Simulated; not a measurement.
# A breaking trace: O, between Ag (111) faces with pyramids, part 2 of 2

Aim: conductance and force as the electrodes are drawn apart.

DFT PBE, plane waves, PAW; relaxation of a junction, electrodes held but for their tips (the session's first sound run).

So far, conductance of the junction (G₀): step 3 (the open system, displacement 0 Å, spin none) 0.342; step 5 (displacement 0.3 Å) 0.311.

In doubt: warnings of the run leave room for a lower electronic state (steps 4, 8), so energies may not be the lowest and differences between runs may mislead.

## (7) Transmission, displacement 0.6 Å

This step: DFT PBE, plane waves, PAW; transmission of a junction between electrodes.

The transmission is computed for this geometry, now with spin, unlike the transmission run before, since moments are present or seeded here.

Input file input.yaml:

```yaml
crystal:
  lattice:
    - [8.8034794258, 0.0, 0.0]
    - [4.4017397129, 7.6240368244, 0.0]
    - [0.0, 0.0, 25.8375920478]
  atoms:
    - { symbol: Ag, position: [0.722222222, 0.722222222, 0.0] }
    - { symbol: Ag, position: [0.722222222, 0.055555556, 0.0] }
    - { symbol: Ag, position: [0.722222222, 0.388888889, 0.0] }
    - { symbol: Ag, position: [0.055555556, 0.722222222, 0.0] }
    - { symbol: Ag, position: [0.0555555557, 0.0555555557, 0.0] }
    - { symbol: Ag, position: [0.0555555557, 0.3888888887, 0.0] }
    - { symbol: Ag, position: [0.388888889, 0.722222222, 0.0] }
    - { symbol: Ag, position: [0.3888888887, 0.0555555557, 0.0] }
[... 51 atom lines left out ...]
    - { symbol: Ag, position: [0.944444444, 0.277777778, 0.90726676] }
    - { symbol: Ag, position: [0.277777778, 0.611111111, 0.90726676] }
    - { symbol: Ag, position: [0.277777778, 0.944444444, 0.90726676] }
    - { symbol: Ag, position: [0.277777778, 0.277777778, 0.90726676] }
magnetization:
  spin_polarized: true
kpoints:
  mp_grid: { grid: [4, 4, 1] }
scf:
  occupations: { method: fermi_dirac, width: 0.1 }
hamiltonian:
  xc: pbe
output:
  transmission:
    leads: [[54, 0]]
    e_range: [-0.42, 0.42]
    de: 0.035
    kmesh: [4, 4]
  write_potential: true
  write_density: true
  volumetric_format: npy
```

Started as:

```console
$ dft run input.yaml --threads 16 --pin off --max-ram 61440MiB --backend cuda --events-out ev --progress --plain --runs-dir out --max-vram 78GiB
```

Elapsed: 98 s, on 1 × NVIDIA GB200 with 16 threads of Arm Neoverse V2, shared host; peak memory 6 GiB; 12 min of CPU time.

The conductance is 0.302 G₀. The conductance is 0.97 times that of the last run that gave one. The lead's Hamiltonian steps by 30.4 meV, which the program calls too much for a lead. The largest term of the program's error estimate is 24 %, from the steps of its leads' Hamiltonians or their offsets.

## (8) Relaxing the junction, displacement 0.9 Å

This step: DFT PBE, plane waves, PAW; relaxation of a junction, electrodes held but for their tips.

The electrodes are moved to a displacement of 0.9 Å, starting from the last relaxed geometry, with the added length put in thirds behind each tip atom and into one gap between the tips; the free atoms then relax.

The cell differs from the one that the last finished run ended in (c 25.838 → 26.138 Å).

Input file input.yaml:

```yaml
crystal:
  lattice:
    - [8.8034794258, 0.0, 0.0]
    - [4.4017397129, 7.6240368244, 0.0]
    - [0.0, 0.0, 26.1375920478]
  atoms:
    - { symbol: Ag, position: [0.722222222, 0.722222222, 0.0] }
    - { symbol: Ag, position: [0.722222222, 0.055555556, 0.0] }
    - { symbol: Ag, position: [0.722222222, 0.388888889, 0.0] }
    - { symbol: Ag, position: [0.055555556, 0.722222222, 0.0] }
    - { symbol: Ag, position: [0.055555556, 0.055555556, 0.0] }
    - { symbol: Ag, position: [0.055555556, 0.388888889, 0.0] }
    - { symbol: Ag, position: [0.388888889, 0.722222222, 0.0] }
    - { symbol: Ag, position: [0.388888889, 0.055555556, 0.0] }
[... 51 atom lines left out ...]
    - { symbol: Ag, position: [0.944444444, 0.277777778, 0.908331126] }
    - { symbol: Ag, position: [0.277777778, 0.611111111, 0.908331126] }
    - { symbol: Ag, position: [0.277777778, 0.944444444, 0.908331126] }
    - { symbol: Ag, position: [0.277777778, 0.277777778, 0.908331126] }
magnetization:
  spin_polarized: true
kpoints:
  mp_grid: { grid: [2, 2, 1] }
scf:
  occupations: { method: fermi_dirac, width: 0.1 }
hamiltonian:
  xc: pbe
relax:
  constraints:
    - { sites: [0, 1, 2, 3, 4, 5, 6, 7, 8, 9, 10, 11, 12, 13, 14, 15, 16, 17, 18, 19, 20, 21, 22, 23, 24, 25, 26, 36, 37, 38, 39, 40, 41, 42, 43, 44, 45, 46, 47, 48, 49, 50, 51, 52, 53, 54, 55, 56, 57, 58, 59, 60, 61, 62] }
  f_tol: 0.05
  max_steps: 45
```

Wall time 35 s (1 × NVIDIA GB200 with 16 threads); peak memory 4.7 GiB; 2.2 min of CPU time.

The steps of the relaxation:

```
step  energy less that of the first step (eV)  largest force component (eV/Å)
   1                                   0.0000                          0.3995
   2                                  -0.0086                          0.2701
   3                                  -0.0133                          0.0426
   4                                  -0.0133                          0.0426
```

Forces are held to the 6 operations that the run works with; a distortion that breaks them can't arise in this run.

The atoms that moved most (Å):

```
atom      dx      dy      dz  length
 O32   0.000   0.000   0.051   0.051
Ag33   0.000   0.000  -0.022   0.022
Ag31   0.000   0.000   0.020   0.020
Ag28   0.006   0.003   0.017   0.018
Ag30   0.000  -0.006   0.017   0.018
Ag29  -0.006   0.003   0.017   0.018
Ag35   0.005  -0.003  -0.016   0.017
Ag36   0.000   0.006  -0.016   0.017
```

The largest force component on a free atom ends at 0.043 eV/Å, under the limit of 0.05. The apex atoms end 4.20 Å apart, and their nearest bridge atoms lie at 2.10 Å (Ag–O) and 2.10 Å (Ag–O).

## (9) The open system, displacement 0.9 Å

This step: DFT PBE, plane waves, PAW; transmission of a junction between electrodes.

Input file input.yaml:

```yaml
crystal:
  lattice:
    - [8.8034794258, 0.0, 0.0]
    - [4.4017397129, 7.6240368244, 0.0]
    - [0.0, 0.0, 26.1375920478]
  atoms:
    - { symbol: Ag, position: [0.722222222, 0.722222222, 0.0] }
    - { symbol: Ag, position: [0.722222222, 0.055555556, 0.0] }
    - { symbol: Ag, position: [0.722222222, 0.388888889, 0.0] }
    - { symbol: Ag, position: [0.055555556, 0.722222222, 0.0] }
    - { symbol: Ag, position: [0.0555555557, 0.0555555557, 0.0] }
    - { symbol: Ag, position: [0.0555555557, 0.3888888887, 0.0] }
    - { symbol: Ag, position: [0.388888889, 0.722222222, 0.0] }
    - { symbol: Ag, position: [0.3888888887, 0.0555555557, 0.0] }
[... 51 atom lines left out ...]
    - { symbol: Ag, position: [0.944444444, 0.277777778, 0.908331126] }
    - { symbol: Ag, position: [0.277777778, 0.611111111, 0.908331126] }
    - { symbol: Ag, position: [0.277777778, 0.944444444, 0.908331126] }
    - { symbol: Ag, position: [0.277777778, 0.277777778, 0.908331126] }
magnetization:
  spin_polarized: true
kpoints:
  mp_grid: { grid: [4, 4, 1] }
scf:
  occupations: { method: fermi_dirac, width: 0.1 }
hamiltonian:
  xc: pbe
output:
  transmission:
    leads: [[54, 0]]
    e_range: [-0.42, 0.42]
    de: 0.035
    kmesh: [4, 4]
  write_potential: true
  write_density: true
  volumetric_format: npy
```

Elapsed: 2 min, on 1 × NVIDIA GB200 with 16 threads; peak memory 6.1 GiB; 14 min of CPU time.

The conductance is 0.291 G₀. The conductance is 0.96 times that of the last run that gave one. The lead's Hamiltonian steps by 30.3 meV, which the program calls too much for a lead. The largest term of the program's error estimate is 32 %, from the steps of its leads' Hamiltonians or their offsets.

## (10) Relaxing the junction, displacement 1.3 Å

This step: DFT PBE, plane waves, PAW; relaxation of a junction, electrodes held but for their tips.

The electrodes are moved to a displacement of 1.3 Å, starting from the last relaxed geometry, with the added length put in thirds behind each tip atom and into one gap between the tips; the free atoms then relax.

The cell differs from the one that the last finished run ended in (c 26.138 → 26.538 Å).

Input file input.yaml:

```yaml
crystal:
  lattice:
    - [8.8034794258, 0.0, 0.0]
    - [4.4017397129, 7.6240368244, 0.0]
    - [0.0, 0.0, 26.5375920478]
  atoms:
    - { symbol: Ag, position: [0.722222222, 0.722222222, 0.0] }
    - { symbol: Ag, position: [0.722222222, 0.055555556, 0.0] }
    - { symbol: Ag, position: [0.722222222, 0.388888889, 0.0] }
    - { symbol: Ag, position: [0.055555556, 0.722222222, 0.0] }
    - { symbol: Ag, position: [0.055555556, 0.055555556, 0.0] }
    - { symbol: Ag, position: [0.055555556, 0.388888889, 0.0] }
    - { symbol: Ag, position: [0.388888889, 0.722222222, 0.0] }
    - { symbol: Ag, position: [0.388888889, 0.055555556, 0.0] }
[... 51 atom lines left out ...]
    - { symbol: Ag, position: [0.944444444, 0.277777778, 0.909712847] }
    - { symbol: Ag, position: [0.277777778, 0.611111111, 0.909712847] }
    - { symbol: Ag, position: [0.277777778, 0.944444444, 0.909712847] }
    - { symbol: Ag, position: [0.277777778, 0.277777778, 0.909712847] }
magnetization:
  spin_polarized: true
kpoints:
  mp_grid: { grid: [2, 2, 1] }
scf:
  occupations: { method: fermi_dirac, width: 0.1 }
hamiltonian:
  xc: pbe
relax:
  constraints:
    - { sites: [0, 1, 2, 3, 4, 5, 6, 7, 8, 9, 10, 11, 12, 13, 14, 15, 16, 17, 18, 19, 20, 21, 22, 23, 24, 25, 26, 36, 37, 38, 39, 40, 41, 42, 43, 44, 45, 46, 47, 48, 49, 50, 51, 52, 53, 54, 55, 56, 57, 58, 59, 60, 61, 62] }
  f_tol: 0.05
  max_steps: 45
```

Run time: 13 s. Hardware: 1 × NVIDIA GB200 with 16 threads; peak memory 1.8 GiB.

The largest force component on a free atom ends at 0.002 eV/Å, under the limit of 0.05. The apex atoms end 4.25 Å apart, and their nearest bridge atoms lie at 2.12 Å (Ag–O) and 2.12 Å (Ag–O).

## (11) Transmission between the leads, displacement 1.3 Å

This step: DFT PBE, plane waves, PAW; transmission of a junction between electrodes.

Input file input.yaml:

```yaml
crystal:
  lattice:
    - [8.8034794258, 0.0, 0.0]
    - [4.4017397129, 7.6240368244, 0.0]
    - [0.0, 0.0, 26.5375920478]
  atoms:
    - { symbol: Ag, position: [0.722222222, 0.722222222, 0.0] }
    - { symbol: Ag, position: [0.722222222, 0.055555556, 0.0] }
    - { symbol: Ag, position: [0.722222222, 0.388888889, 0.0] }
    - { symbol: Ag, position: [0.055555556, 0.722222222, 0.0] }
    - { symbol: Ag, position: [0.0555555557, 0.0555555557, 0.0] }
    - { symbol: Ag, position: [0.0555555557, 0.3888888887, 0.0] }
    - { symbol: Ag, position: [0.388888889, 0.722222222, 0.0] }
    - { symbol: Ag, position: [0.3888888887, 0.0555555557, 0.0] }
[... 51 atom lines left out ...]
    - { symbol: Ag, position: [0.944444444, 0.277777778, 0.909712847] }
    - { symbol: Ag, position: [0.277777778, 0.611111111, 0.909712847] }
    - { symbol: Ag, position: [0.277777778, 0.944444444, 0.909712847] }
    - { symbol: Ag, position: [0.277777778, 0.277777778, 0.909712847] }
magnetization:
  spin_polarized: true
kpoints:
  mp_grid: { grid: [4, 4, 1] }
scf:
  occupations: { method: fermi_dirac, width: 0.1 }
hamiltonian:
  xc: pbe
output:
  transmission:
    leads: [[54, 0]]
    e_range: [-0.42, 0.42]
    de: 0.035
    kmesh: [4, 4]
  write_potential: true
  write_density: true
  volumetric_format: npy
```

It took 1.7 min on 1 × NVIDIA GB200 with 16 threads; peak memory 6.4 GiB.

Table of transmission by energy, zero at the Fermi level:

```
energy (eV)  spin up  spin down
     -0.420    0.112      0.164
     -0.385    0.112      0.166
     -0.350    0.114      0.172
     -0.315    0.116      0.181
     -0.280    0.116      0.196
     -0.245    0.118      0.230
     -0.210    0.122      0.310
     -0.175    0.125      0.582
     -0.140    0.130       1.75
     -0.105    0.137       1.27
     -0.070    0.193      0.605
     -0.035    0.160      0.369
      0.000    0.167      0.300
      0.035    0.185      0.278
      0.070    0.217      0.282
      0.105    0.233      0.302
      0.140     0.22      0.307
      0.175    0.219      0.296
      0.210    0.230      0.291
      0.245    0.244      0.282
      0.280    0.480      0.516
      0.315    0.482      0.511
      0.350    0.439      0.513
      0.385    0.339      0.444
      0.420    0.263      0.356
```

The conductance is 0.270 G₀. The conductance is 0.93 times that of the last run that gave one. The lead's Hamiltonian steps by 30.2 meV, which the program calls too much for a lead. The largest term of the program's error estimate is over 1000 %, from the steps of its leads' Hamiltonians or their offsets.

## (12) Relaxation of the scattering region, displacement 1.8 Å

This step: DFT PBE, plane waves, PAW; relaxation of a junction, electrodes held but for their tips.

The electrodes are moved to a displacement of 1.8 Å, starting from the last relaxed geometry, with the added length put in thirds behind each tip atom and into one gap between the tips; the free atoms then relax.

The cell differs from the one that the last finished run ended in (c 26.538 → 27.038 Å).

Input file input.yaml:

```yaml
crystal:
  lattice:
    - [8.8034794258, 0.0, 0.0]
    - [4.4017397129, 7.6240368244, 0.0]
    - [0.0, 0.0, 27.0375920478]
  atoms:
    - { symbol: Ag, position: [0.722222222, 0.722222222, 0.0] }
    - { symbol: Ag, position: [0.722222222, 0.055555556, 0.0] }
    - { symbol: Ag, position: [0.722222222, 0.388888889, 0.0] }
    - { symbol: Ag, position: [0.055555556, 0.722222222, 0.0] }
    - { symbol: Ag, position: [0.055555556, 0.055555556, 0.0] }
    - { symbol: Ag, position: [0.055555556, 0.388888889, 0.0] }
    - { symbol: Ag, position: [0.388888889, 0.722222222, 0.0] }
    - { symbol: Ag, position: [0.388888889, 0.055555556, 0.0] }
[... 51 atom lines left out ...]
    - { symbol: Ag, position: [0.944444444, 0.277777778, 0.911382507] }
    - { symbol: Ag, position: [0.277777778, 0.611111111, 0.911382507] }
    - { symbol: Ag, position: [0.277777778, 0.944444444, 0.911382507] }
    - { symbol: Ag, position: [0.277777778, 0.277777778, 0.911382507] }
magnetization:
  spin_polarized: true
kpoints:
  mp_grid: { grid: [2, 2, 1] }
scf:
  occupations: { method: fermi_dirac, width: 0.1 }
hamiltonian:
  xc: pbe
relax:
  constraints:
    - { sites: [0, 1, 2, 3, 4, 5, 6, 7, 8, 9, 10, 11, 12, 13, 14, 15, 16, 17, 18, 19, 20, 21, 22, 23, 24, 25, 26, 36, 37, 38, 39, 40, 41, 42, 43, 44, 45, 46, 47, 48, 49, 50, 51, 52, 53, 54, 55, 56, 57, 58, 59, 60, 61, 62] }
  f_tol: 0.05
  max_steps: 45
```

Wall time 34 s (1 × NVIDIA GB200 with 16 threads); peak memory 1.8 GiB.

The largest force component on a free atom ends at 0.027 eV/Å, under the limit of 0.05. The apex atoms end 3.98 Å apart, and their nearest bridge atoms lie at 1.98 Å (Ag–O) and 2.00 Å (Ag–O).

## (13) Side by side

Times are for 1 × NVIDIA GB200 with 16 threads of Arm Neoverse V2, shared host. Results by setting:

```
no.  displacement (Å)  energy at zero smearing less the lowest (eV)   time  memory (GiB)
  1                 0                                             0  6.6 s           1.8
  2               0.3                                        0.2271   33 s           4.7
  3               0.6                                        0.5195   12 s           1.7
  4               0.9                                        0.8517   35 s           4.7
  5               1.3                                         1.330   13 s           1.8
  6               1.8                                         1.480   34 s           1.8
```

## (14) Transmission between the leads, displacement 1.8 Å

This step: DFT PBE, plane waves, PAW; transmission of a junction between electrodes.

The transmission is computed for this geometry, without spin, unlike the transmission run before.

Input file input.yaml:

```yaml
crystal:
  lattice:
    - [8.8034794258, 0.0, 0.0]
    - [4.4017397129, 7.6240368244, 0.0]
    - [0.0, 0.0, 27.0375920478]
  atoms:
    - { symbol: Ag, position: [0.722222222, 0.722222222, 0.0] }
    - { symbol: Ag, position: [0.722222222, 0.055555556, 0.0] }
    - { symbol: Ag, position: [0.722222222, 0.388888889, 0.0] }
    - { symbol: Ag, position: [0.055555556, 0.722222222, 0.0] }
    - { symbol: Ag, position: [0.0555555557, 0.0555555557, 0.0] }
    - { symbol: Ag, position: [0.0555555557, 0.3888888887, 0.0] }
    - { symbol: Ag, position: [0.388888889, 0.722222222, 0.0] }
    - { symbol: Ag, position: [0.3888888887, 0.0555555557, 0.0] }
[... 51 atom lines left out ...]
    - { symbol: Ag, position: [0.944444444, 0.277777778, 0.911382507] }
    - { symbol: Ag, position: [0.277777778, 0.611111111, 0.911382507] }
    - { symbol: Ag, position: [0.277777778, 0.944444444, 0.911382507] }
    - { symbol: Ag, position: [0.277777778, 0.277777778, 0.911382507] }
kpoints:
  mp_grid: { grid: [4, 4, 1] }
scf:
  occupations: { method: fermi_dirac, width: 0.1 }
hamiltonian:
  xc: pbe
output:
  transmission:
    leads: [[54, 0]]
    e_range: [-0.42, 0.42]
    de: 0.035
    kmesh: [4, 4]
  write_potential: true
  write_density: true
  volumetric_format: npy
```

The job ended after 58 s (1 × NVIDIA GB200 with 16 threads; peak memory 6.1 GiB).

The transmission, one spin by energy, zero at the Fermi level:

```
energy (eV)  transmission, one spin
     -0.420                   0.104
     -0.385                   0.200
     -0.350                   0.132
     -0.315                  0.0842
     -0.245                  0.0643
     -0.210                  0.0632
     -0.175                  0.0639
     -0.140                  0.0655
     -0.105                  0.0678
     -0.070                  0.0709
     -0.035                  0.0749
      0.000                  0.0807
      0.035                  0.0891
      0.070                  0.0954
      0.105                   0.101
      0.140                   0.107
      0.175                   0.116
      0.210                   0.122
      0.245                   0.125
      0.315                   0.271
      0.350                   0.311
      0.385                   0.331
      0.420                   0.358
```

The conductance is 0.0819 G₀. The conductance is 0.30 times that of the last run that gave one. The lead's Hamiltonian steps by 31.8 meV, which the program calls too much for a lead. The largest term of the program's error estimate is 26 %, from band edges of the leads and from resonances.

## (15) The series together

Times are for 1 × NVIDIA GB200 with 16 threads of Arm Neoverse V2, shared host. The runs compared:

```
no.  displacement (Å)  conductance at 300 K (G₀)     time  memory (GiB)
  1                 0                     0.3416     49 s           6.3
  2               0.3                     0.3108  3.4 min            11
  3               0.6                     0.3024     98 s           6.0
  4               0.9                     0.2907    2 min           6.1
  5               1.3                     0.2700  1.7 min           6.4
  6               1.8                    0.08189     58 s           6.1
```

## (16) Outcome

```
conductance at 0 Å                                              : 0.342 G₀
conductance at 0.3 Å                                            : 0.311 G₀
conductance at 0.6 Å                                            : 0.302 G₀
conductance at 0.9 Å                                            : 0.291 G₀
conductance at 1.3 Å                                            : 0.270 G₀
conductance at 1.8 Å                                            : 0.0819 G₀
largest mean force between two steps, from the relaxed energies : 1.92 nN
```

Along the trace the conductance goes from 0.342 G₀ to 0.0819 G₀. The mean force, from the relaxations' energies at zero smearing, peaks at 1.92 nN between 0.9 and 1.3 Å and falls to 0.48 nN by the last step, so the contact gives way after its peak, while a good part of the conductance remains. From the first step to the last, the distance that grows most is that between a tip atom and the electrode behind it, from 2.83 to 4.62 Å. Only 9 atoms are free, and every relaxation keeps 6 symmetry operations or more, which bars some slips and sideways moves. On the relaxations' thin mesh such forces are good to some tenths of a nN. Each step is relaxed from the one before without thermal motion; a real trace also samples thermal rearrangements. Transport is coherent and elastic here: the atoms are frozen, so scattering by vibrations plays no part. No search over magnetic orders was made; another may lie lower. In 6 runs the program finds the step of the lead's Hamiltonian too large, so longer leads may change the transmission. One term of the program's error estimate for a conductance, of a junction or of the perfect wire, exceeds 1000 % in this session.

[Logs are printed without paths, hosts, clocks, repeated set-up lines and the standing remarks that a program may print on its own settings, such as how far it seeks lower states.]

[Hosts, paths, dates, database ids (printed as entryN), source tags and the programs' standing remarks are cut or masked in the printed files.]
